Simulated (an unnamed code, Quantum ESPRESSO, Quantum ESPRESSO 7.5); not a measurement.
# Screening and band shifts of 1T-SiSSe, 2 layers, AA stacking

How does 1T-SiSSe, 2 layers, AA stacking respond to a gate-like field without added charge?

Calculated with Quantum ESPRESSO 7.5; plane-wave DFT, PBE, GBRV ultrasoft pseudopotentials (geometry and cross-check by the unnamed code with PAW datasets; geometry under PBE-D3(BJ)).

## 1. Set-up

The cell holds 6 atoms: 2 Se, 2 Si and 2 S. Its edges and angles: a = 3.405 Å, b = 3.405 Å, c = 24.147 Å, α = 90.0°, β = 90.0°, γ = 120.0°. It derives from SiSSe. Vacuum lies along c.

This sheet is a model structure: its symmetry is held, and its stability is not tested here.

## 2. Geometry from the unnamed code

A relaxation in the unnamed code fixes the structure of this slab for the runs on it.

The input, input.yaml:

```yaml
crystal:
  lattice:
    - [3.405, 0.0, 0.0]
    - [-1.7025, 2.9488164999, 0.0]
    - [0.0, 0.0, 24.1472867953]
  atoms:
    - { symbol: Se, position: [0.6666666667, 0.3333333333, 0.3520064209] }
    - { symbol: Si, position: [0.0, 0.0, 0.3946288578] }
    - { symbol: S, position: [0.3333333333, 0.6666666667, 0.4316693418] }
    - { symbol: Se, position: [0.6666666667, 0.3333333333, 0.5683306582] }
    - { symbol: Si, position: [0.0, 0.0, 0.610953095] }
    - { symbol: S, position: [0.3333333333, 0.6666666667, 0.6479935791] }
kpoints:
  mp_grid: { grid: [12, 12, 1] }
hamiltonian:
  xc: pbe
  dispersion: d3bj
scf:
  occupations: { method: fermi_dirac, width: 0.05 }
  convergence: { dr2_threshold: 1.0e-08 }
efield:
  axis: 3
  dipole_correction: true
  ramp_position: 0.97
  ramp_width: 0.04
relax:
  f_tol: 0.01
  cell: { fix: [c, alpha, beta] }
output:
  write_potential: true
  write_density: true
  volumetric_format: npy
```

Command:

```sh
$ dft run input.yaml --threads 4 --pin off --max-ram 8192MiB --backend cpu --events-out ev --progress --plain --runs-dir out
```

Numbers of over 12 decimals in the logs are rounded to 6 here.

Output:

```text
Warning: relax.cell: scf.convergence.dr2_threshold = 1e-8 eV is looser than the 6e-10 eV advised for a relaxation that steers and ends on the stress (1e-10 eV for each atom of the cell: 6). What an SCF threshold leaves in a stress goes as its square root, and in the free energy as the threshold itself, and one threshold admits the most on a small cell: [figures from the program's tests cut] Set scf.convergence.dr2_threshold to 6e-10 eV or tighter. The threshold is an SCF's pass mark: one that does not reach it within its budget of iterations ends unconverged, or closes short of it on a stop that the run arms, and scf.convergence.dr2_threshold's page says what that costs each kind of run
Engine: dft, aarch64-unknown-linux-gnu
Pseudopotentials: kind: paw
Pseudopotential: Se, paw, valence charge 16, recommended cutoff 420 eV (normal), Se.paw
Pseudopotential: Si, paw, valence charge 4, recommended cutoff 420 eV (normal), Si.paw
Pseudopotential: S, paw, valence charge 6, recommended cutoff 420 eV (normal), S.paw
Functional definition: PBE
  parameter kappa = 0.804
  parameter beta = 0.066725
  exchange = pbe_x(kappa = kappa, mu = beta*pi^2/3)
  correlation = pbe_c(beta = beta)
Crystal: 6 atoms, lattice volume = 242.456 Å³
Basis set: ecut = 420 eV, 4737 PW (Γ), exchange–correlation on 48×48×324 points (8 copies of the dense FFT grid, shifted against one another)
Bands: 32, of which v1, the nominal top of the filled ones, is band 26 counted from 1 (25 counted from 0)
Symmetry: 6 space group operations
Space group: P3m1 (ITA 156), of the structure as read, at distance tolerance 6.2e-5 Å
k-points: 19 of 144 (time reversal used)
Non-local potential: Se, projectors of the file, l = 0: 2, l = 1: 2, l = 2: 3, l = 3: 1
Non-local potential: Si, projectors of the file, l = 0: 2, l = 1: 2, l = 2: 2
Non-local potential: S, projectors of the file, l = 0: 2, l = 1: 2, l = 2: 2
PAW form: soft (Blöchl's): semilocal exchange-correlation on the pseudo side does not see the compensation charge
PAW one-centre angular grid: Se, 590 points (default); XC on 64 Gauss nodes
PAW one-centre angular grid: Si, 110 points (default); XC on 64 Gauss nodes
PAW one-centre angular grid: S, 110 points (default); XC on 64 Gauss nodes
Initial density: superposition of atomic densities (neutral atoms: chi_scale 0, normalization atom), corrected by the library's trained network
Initial wavefunctions: pseudopotential atomic-orbital guess
Functional: x = pbe(κ = 0.804, μ = 0.219515), c = pbe(β = 0.066725)
SCF iter   1: F=—  HF=-14013.302082 eV  |F-HF|=—  |Δ(HF+E_count)|=         —  Δρ=3.26e-3  dr2=8.30e-2  ethr=1.77e-3  p=0.047 e·Å  D=3.53e-2 V/Å  ΔV_dip=-0.85 eV  dr2_dipole=3.21e-2  V_vac-E_F(+/−)=4.27/5.12 eV  ⟨swp⟩=10.0  Hψ=3613  notcnv=0
efield: sawtooth ramp at fractional position 0.9700 (set: `efield.ramp_position`, or a place that a band, a saddle search or an elastic batch's reference lends), width 0.0400; the density the first Hamiltonian is built on has a dipole p = 0.047 e·Å; the dipole correction subtracts the counter field D = 3.53e-2 V/Å, which shifts the + side's vacuum level by -0.85 eV against the − side's; the planar-averaged density in the ramp window peaks in size at 2.5e-5 e/Å³
preconditioner: auto → none  [insulator: Δε(μ)=0.623 eV  Ē_g=11.019 eV  σ=0.050 eV  W_gap=1.00  n_scr=16 (ndim 8)  ℏωp=13.5 eV  f_vac=0.561  D(μ)=0.01/eV (n_scr^D=0)  ε∞_Penn≈2.5]
SCF iter   2: F=—  HF=-14013.362733 eV  |F-HF|=—  |Δ(HF+E_count)|=   6.07e-2  Δρ=4.29e-3  dr2=4.75e-1  ethr=1.60e-4  p=-0.099 e·Å  D=-7.41e-2 V/Å  ΔV_dip=1.79 eV  dr2_dipole=1.88e-1  V_vac-E_F(+/−)=5.86/4.07 eV  ⟨swp⟩=5.3  Hψ=1531  notcnv=0  defer=18
preconditioner: auto → LDOS  [insulator: Δε(μ)=0.133 eV  Ē_g=10.958 eV  σ=0.050 eV  W_gap=0.55  n_scr=16 (ndim 8)  ℏωp=13.5 eV  f_vac=0.561  D(μ)=0.53/eV (n_scr^D=4)  ε∞_Penn≈2.5  β→1.0]
SCF iter   3: F=—  HF=-14013.283224 eV  |F-HF|=—  |Δ(HF+E_count)|=   7.95e-2  Δρ=9.23e-4  dr2=5.13e-3  ethr=1.60e-4  p=-0.009 e·Å  D=-6.40e-3 V/Å  ΔV_dip=0.15 eV  dr2_dipole=7.00e-4  V_vac-E_F(+/−)=4.92/4.76 eV  ⟨swp⟩=4.9  Hψ=1708  notcnv=0  defer=20
SCF iter   4: F=—  HF=-14013.282367 eV  |F-HF|=—  |Δ(HF+E_count)|=   8.57e-4  Δρ=4.27e-4  dr2=1.75e-3  ethr=9.87e-6  p=-0.010 e·Å  D=-7.75e-3 V/Å  ΔV_dip=0.19 eV  dr2_dipole=8.72e-5  V_vac-E_F(+/−)=4.96/4.77 eV  ⟨swp⟩=3.1  Hψ=1181  notcnv=0  defer=20
SCF iter   5: F=—  HF=-14013.281921 eV  |F-HF|=—  |Δ(HF+E_count)|=   4.46e-4  Δρ=9.43e-5  dr2=5.85e-5  ethr=3.37e-6  p=-0.012 e·Å  D=-9.00e-3 V/Å  ΔV_dip=0.22 eV  dr2_dipole=2.53e-5  V_vac-E_F(+/−)=4.96/4.74 eV  ⟨swp⟩=2.0  Hψ=812  notcnv=0  defer=20
SCF iter   6: F=—  HF=-14013.281907 eV  |F-HF|=—  |Δ(HF+E_count)|=   1.38e-5  Δρ=3.21e-5  dr2=1.47e-5  ethr=1.13e-7  p=-0.014 e·Å  D=-1.02e-2 V/Å  ΔV_dip=0.25 eV  dr2_dipole=4.34e-9  V_vac-E_F(+/−)=4.98/4.73 eV  ⟨swp⟩=2.4  Hψ=879  notcnv=0  defer=20
SCF iter   7: F=—  HF=-14013.281906 eV  |F-HF|=—  |Δ(HF+E_count)|=   1.06e-6  Δρ=1.74e-5  dr2=5.83e-6  ethr=2.83e-8  p=-0.014 e·Å  D=-1.01e-2 V/Å  ΔV_dip=0.24 eV  dr2_dipole=5.23e-7  V_vac-E_F(+/−)=4.98/4.73 eV  ⟨swp⟩=2.7  Hψ=882  notcnv=0  defer=20
SCF iter   8: F=—  HF=-14013.281929 eV  |F-HF|=—  |Δ(HF+E_count)|=   2.30e-5  Δρ=6.49e-6  dr2=3.49e-7  ethr=1.12e-8  p=-0.014 e·Å  D=-1.02e-2 V/Å  ΔV_dip=0.25 eV  dr2_dipole=1.07e-7  V_vac-E_F(+/−)=4.98/4.73 eV  ⟨swp⟩=2.1  Hψ=743  notcnv=0  defer=19
SCF iter   9: F=—  HF=-14013.281929 eV  |F-HF|=—  |Δ(HF+E_count)|=   4.63e-8  Δρ=2.29e-6  dr2=2.90e-8  ethr=6.71e-10  p=-0.014 e·Å  D=-1.03e-2 V/Å  ΔV_dip=0.25 eV  dr2_dipole=6.56e-9  V_vac-E_F(+/−)=4.98/4.73 eV  ⟨swp⟩=2.3  Hψ=880  notcnv=0  defer=19
SCF iter  10: F=-14013.281929 eV  HF=-14013.281929 eV  |F-HF|=2.61e-9  |Δ(HF+E_count)|=   5.33e-9  Δρ=8.33e-7  dr2=1.41e-9  ethr=1.92e-11  p=-0.014 e·Å  D=-1.03e-2 V/Å  ΔV_dip=0.25 eV  dr2_dipole=1.17e-10  V_vac-E_F(+/−)=4.98/4.73 eV  ⟨swp⟩=10.5  Hψ=4282  notcnv=0
SCF 1 converged in 10 iterations: F = -14013.281929 eV  dr2 = 1.41e-9
  greatest PAW one-centre occupation: 1.000 electrons in one spin orbital (limit 2), on the Se atom at site 3 (counted from 0), in its partial waves of l = 2
relax step   1: F+E_penalty+E_count = -14013.28192930 eV  Δ(F+E_penalty+E_count) = +0.000e0 eV  max|allowed force component| = 6.302e0 eV/Å  Δτ_max = 0.0000 Å  P = +14.643 GPa  Ω = 242.456 Å³  fix = [c, alpha, beta]  reactions: c +14.602 GPa  (10 SCF iters, accepted)
Crystal: 6 atoms, lattice volume = 246.786 Å³
[...]
relax step   4: F+E_penalty+E_count = -14018.15556726 eV  Δ(F+E_penalty+E_count) = -1.422e-1 eV  max|allowed force component| = 1.969e-1 eV/Å  Δτ_max = 0.2000 Å  P = +0.084 GPa  Ω = 238.991 Å³  energy of the carried Pulay correction = +1.901e-4 eV  fix = [c, alpha, beta]  reactions: c +0.422 GPa  (13 SCF iters, accepted)
[...]
relax step   5: F+E_penalty+E_count = -14018.18464778 eV  Δ(F+E_penalty+E_count) = -2.908e-2 eV  max|allowed force component| = 2.274e-1 eV/Å  Δτ_max = 0.1946 Å  P = +0.030 GPa  Ω = 240.014 Å³  energy of the carried Pulay correction = +1.337e-4 eV  fix = [c, alpha, beta]  reactions: c +0.639 GPa  (11 SCF iters, accepted)
[...]
relax step   6: F+E_penalty+E_count = -14018.19216082 eV  Δ(F+E_penalty+E_count) = -7.513e-3 eV  max|allowed force component| = 3.686e-2 eV/Å  Δτ_max = 0.0199 Å  P = -0.127 GPa  Ω = 238.514 Å³  energy of the carried Pulay correction = +2.164e-4 eV  fix = [c, alpha, beta]  reactions: c -0.088 GPa  (9 SCF iters, accepted)
[...]
relax step   7: F+E_penalty+E_count = -14018.19251844 eV  Δ(F+E_penalty+E_count) = -3.576e-4 eV  max|allowed force component| = 6.402e-3 eV/Å  Δτ_max = 0.0045 Å  P = +0.022 GPa  Ω = 237.863 Å³  energy of the carried Pulay correction = +2.525e-4 eV  fix = [c, alpha, beta]  reactions: c +0.013 GPa  (8 SCF iters, accepted)
Initial wavefunctions: pseudopotential atomic-orbital guess (no wavefunctions were taken with the density)
iter 1 solved again at ethr=2.09e-6 eV; its pass at ethr=3.10e-3 eV (dr2=1.08e-3 eV) is discarded
SCF iter   1: F=—  HF=-14018.192409 eV  |F-HF|=—  |Δ(HF+E_count)|=         —  Δρ=6.87e-6  dr2=2.65e-8  ethr=2.09e-6  p=-0.031 e·Å  D=-2.35e-2 V/Å  ΔV_dip=0.57 eV  dr2_dipole=1.52e-10  V_vac-E_F(+/−)=5.66/5.09 eV  ⟨swp⟩=3.8  Hψ=5138  notcnv=0
efield: sawtooth ramp at fractional position 0.9700 (set: `efield.ramp_position`, or a place that a band, a saddle search or an elastic batch's reference lends), width 0.0400; the density the first Hamiltonian is built on has a dipole p = -0.031 e·Å; the dipole correction subtracts the counter field D = -2.35e-2 V/Å, which shifts the + side's vacuum level by +0.57 eV against the − side's; the planar-averaged density in the ramp window peaks in size at 6.8e-6 e/Å³
eigensolver tolerance schedule: the retry pair's looser diagonalisation over-reported the residual by 40937.46 of it (diagonalisation noise at an unbounded share of the residual, at the tolerance the schedule requests for it); recorded, not acted on — ethr = c·dr2/N_el stays at c = 1.0e-1
preconditioner: auto → none  [insulator: Δε(μ)=0.441 eV  Ē_g=10.042 eV  σ=0.050 eV  W_gap=0.97  n_scr=16 (ndim 8)  ℏωp=13.6 eV  f_vac=0.502  D(μ)=0.03/eV (n_scr^D=0)  ε∞_Penn≈2.8]
SCF iter   2: F=—  HF=-14018.192348 eV  |F-HF|=—  |Δ(HF+E_count)|=   6.05e-5  Δρ=3.86e-6  dr2=4.36e-8  ethr=5.10e-11  p=-0.031 e·Å  D=-2.35e-2 V/Å  ΔV_dip=0.57 eV  dr2_dipole=5.38e-9  V_vac-E_F(+/−)=5.66/5.09 eV  ⟨swp⟩=4.5  Hψ=1903  notcnv=0
SCF iter   3: F=—  HF=-14018.192348 eV  |F-HF|=—  |Δ(HF+E_count)|=   2.51e-8  Δρ=2.96e-6  dr2=1.03e-7  ethr=5.10e-11  p=-0.031 e·Å  D=-2.35e-2 V/Å  ΔV_dip=0.57 eV  dr2_dipole=5.66e-8  V_vac-E_F(+/−)=5.66/5.09 eV  ⟨swp⟩=3.0  Hψ=1203  notcnv=0  recentre
SCF iter   4: F=—  HF=-14018.192348 eV  |F-HF|=—  |Δ(HF+E_count)|=   1.13e-8  Δρ=1.88e-6  dr2=1.94e-8  ethr=5.10e-11  p=-0.031 e·Å  D=-2.35e-2 V/Å  ΔV_dip=0.57 eV  dr2_dipole=1.12e-8  V_vac-E_F(+/−)=5.66/5.09 eV  ⟨swp⟩=2.0  Hψ=788  notcnv=0
SCF iter   5: F=-14018.192348 eV  HF=-14018.192348 eV  |F-HF|=1.81e-9  |Δ(HF+E_count)|=  1.15e-10  Δρ=1.04e-6  dr2=5.43e-10  ethr=1.92e-11  p=-0.031 e·Å  D=-2.35e-2 V/Å  ΔV_dip=0.57 eV  dr2_dipole=2.35e-11  V_vac-E_F(+/−)=5.66/5.09 eV  ⟨swp⟩=9.6  Hψ=4139  notcnv=0
SCF 8 converged in 5 iterations: F = -14018.192348 eV  dr2 = 5.43e-10
relax step   8: F+E_penalty+E_count = -14018.19234812 eV  Δ(F+E_penalty+E_count) = +1.703e-4 eV  max|allowed force component| = 6.397e-3 eV/Å  Δτ_max = 0.0000 Å  P = +0.019 GPa  Ω = 237.863 Å³  fix = [c, alpha, beta]  reactions: c +0.010 GPa  stress off target by 2.31e-2 GPa on what of the cell is left free  SCF on the basis re-selected at this cell (its energy is not comparable with the rows above)  (5 SCF iters)
basis re-selected at this cell: Δ(F+E_penalty+E_count) = +1.703e-4 eV, ΔP = -0.003 GPa vs the last step (what re-selecting the basis moved, of the pressure what is left beyond the Pulay correction that the steps carried, after the strain that the cell walked since its last selection, with what the two solves' SCF thresholds leave and, on support functions, any second-order correction that the steps lacked; it is no m [...]
SCF converged after 5 iterations
Free energy (F): -14018.192348 eV
Harris-Foulkes:  -14018.192348 eV  (|F-HF|=1.81e-9)
Internal energy: -14018.191847 eV  (E = F + TS)
E sigma→0 (E₀):  -14018.192098 eV
Entropy (-TS):   -0.000501 eV (-0.083 meV/atom)
Fermi energy:    1.193763 eV
Dipole field:    D = -0.023480 V/Å  (p = -0.030865 e·Å, saw-weighted, corrected)
Work function:   Φ+ = 5.6614 eV   Φ− = 5.0945 eV
Levels:          The Fermi level and band energies are counted from a zero that moves with the ramp; work functions are not
--- Per-component energies (eV) ---
  E_band       = -1084.441281
  E_kinetic    = 540.897814
  E_local      = -35117.115891  (includes V_loc(G=0)·N_el)
  E_nonlocal   = -1087.714239
  E_hartree    = 17312.539684
  E_xc         = -516.423356
  E_vxc        = -469.577168  (∫ρ·V_xc dr)
  E_paw        = -6047.656072  (= ΣΔE_a)
  E_vpaw       = 424.331023  (= ΣTr[D̂ρ^β])
  E_aug_tail   = -0.001241  (compensation charges beyond the density's cutoff)
  E_efield     = 0.000362  (sawtooth field / dipole correction)
  E_vefield    = -0.341669  (∫n·V_field dr)
  E_ewald      = 10899.146838
  E_disp       = -1.865747  (pairwise vdW)
  E_smearing   = -0.000501  (= −TS)
  E_closure    = -0.000000  (closes the sum)
  Σ components = -14018.192348   (vs F -14018.192348, Δ=0.00e0)
--- Forces (eV/Å), atoms counted from 1 ---
  atom   1  Se     0.00000000     0.00000000    -0.00329722
  atom   2  Si     0.00000000     0.00000000    -0.00088468
  atom   3  S     -0.00000000    -0.00000000     0.00346897
  atom   4  Se     0.00000000     0.00000000    -0.00390805
  atom   5  Si     0.00000000     0.00000000    -0.00177944
  atom   6  S     -0.00000000    -0.00000000     0.00639678
  max |Σ_I F_I| component: 3.65e-6 eV/Å
--- Stress (GPa, compression-positive) ---
        0.023050       0.000000      -0.000000
        0.000000       0.023050      -0.000000
       -0.000000      -0.000000       0.010194
  P = ⅓ Tr σ = 0.0188 GPa (0.188 kbar)
--- Band table (eV; the first three rows and the last of 19) ---
  k-point 0: bands = [... 22 lower, 0.6959, 0.6959, 0.9132, 0.9132, 3.4442, 3.8914, 4.6865, 5.0116, ... 2 higher]
  k-point 1: bands = [... 22 lower, 0.1205, 0.3477, 0.7240, 0.9481, 3.8895, 4.1993, 4.9756, 5.2666, ... 2 higher]
  k-point 2: bands = [... 22 lower, -0.7459, -0.0565, 0.6407, 0.8773, 3.6148, 3.9128, 5.2535, 5.7312, ... 2 higher]
  k-point 18: bands = [... 22 lower, -1.0465, -0.8088, -0.4661, -0.2779, 2.7743, 3.4152, 6.0842, 6.2262, ... 2 higher]
--- Relaxed structure (7 steps of the walk, 7 accepted, 1 SCFs on fresh bases) ---
  F+E_penalty+E_count = -14018.19234812 eV   max|allowed force component| = 6.397e-3 eV/Å   (the final SCF, on the basis selected at the relaxed cell)
  cell:  # Å, volume = 237.8629 Å³
    - [3.372592, -2.398640249779127e-18, 0]
    - [-1.686296, 2.920751, 0]
    - [0, 0, 24.1472867953]
  atoms:
    - { symbol: Se, position: [0.666667, 0.333333, 0.320729] }
    - { symbol: Si, position: [0, 0, 0.381060] }
    - { symbol: S, position: [0.333333, 0.666667, 0.434954] }
    - { symbol: Se, position: [0.666667, 0.333333, 0.564754] }
    - { symbol: Si, position: [0, 0, 0.625047] }
    - { symbol: S, position: [0.333333, 0.666667, 0.679038] }
```

It took 33 s on 4 threads of Arm Neoverse V1, shared host; peak memory 0.58 GiB.

Relaxation path:

| step | energy less that of the first step (eV) | largest force component (eV/Å) | pressure (GPa) | volume (Å³) |
| --- | --- | --- | --- | --- |
| 1 | 0.0000 | 6.3018 | 14.64 | 242.46 |
| 2 | -3.4645 | 3.1302 | 5.74 | 246.79 |
| 3 | -4.7314 | 0.8304 | 1.56 | 241.01 |
| 4 | -4.8736 | 0.1969 | 0.08 | 238.99 |
| 5 | -4.9027 | 0.2274 | 0.03 | 240.01 |
| 6 | -4.9102 | 0.0369 | -0.13 | 238.51 |
| 7 | -4.9106 | 0.0064 | 0.02 | 237.86 |
| 8* | -4.9104 | 0.0064 | 0.02 | 237.86 |

Relaxation steps marked * repeat the geometry before them on a plane-wave basis chosen anew for their cell, so energy and pressure can jump there.

| cell as run | before | after | change |
| --- | --- | --- | --- |
| a (Å) | 3.405 | 3.373 | -1.0 % |
| b (Å) | 3.405 | 3.373 | -1.0 % |

The atoms that moved most (Å, along periodic axes as changes of fractional coordinates times the final cell, across vacuum about the mean position):

| atom | dx | dy | dz | length |
| --- | --- | --- | --- | --- |
| Se1 | 0.000 | 0.000 | -0.755 | 0.755 |
| S6 | 0.000 | 0.000 | 0.750 | 0.750 |
| Si5 | 0.000 | 0.000 | 0.340 | 0.340 |
| Si2 | 0.000 | 0.000 | -0.328 | 0.328 |
| Se4 | 0.000 | 0.000 | -0.086 | 0.086 |
| S3 | 0.000 | 0.000 | 0.079 | 0.079 |

Final coordinates:

```xyz
6
Lattice="3.3726 0.0000 0.0000 -1.6863 2.9208 0.0000 0.0000 0.0000 24.1473" Properties=species:S:1:pos:R:3
Se    1.6863    0.9736    7.7447
Si    0.0000    0.0000    9.2016
S     0.0000    1.9472   10.5030
Se    1.6863    0.9736   13.6373
Si    0.0000    0.0000   15.0932
S     0.0000    1.9472   16.3969
```

Read from the output:

| Quantity | Value |
| --- | --- |
| free energy | -14018.1923 eV |
| energy at zero smearing | -14018.1921 eV |
| smearing term TS | 5.01e-4 eV |
| Fermi energy | 1.194 eV |
| gap by band count | 0.4413 eV |
| symmetry operations | 6 |
| dipole along the normal | -0.03086 e·Å |
| vacuum level at the upper face over a Fermi level inside the gap | 5.661 eV |
| vacuum level at the lower face over a Fermi level inside the gap | 5.094 eV |

[end of part 1 of 6]

[Logs are printed without paths, hosts, clocks, repeated set-up lines and the standing remarks that a program may print on its own settings, such as how far it seeks lower states.]

[Hosts, paths, dates, database ids (printed as entryN), source tags and the programs' standing remarks are cut or masked in the printed files.]

[Maps of the electrostatic potential energy from the unnamed code leave out the sawtooth potential of an applied field or a dipole correction, so their vacuum need not be flat; planar profiles and work functions include it.]
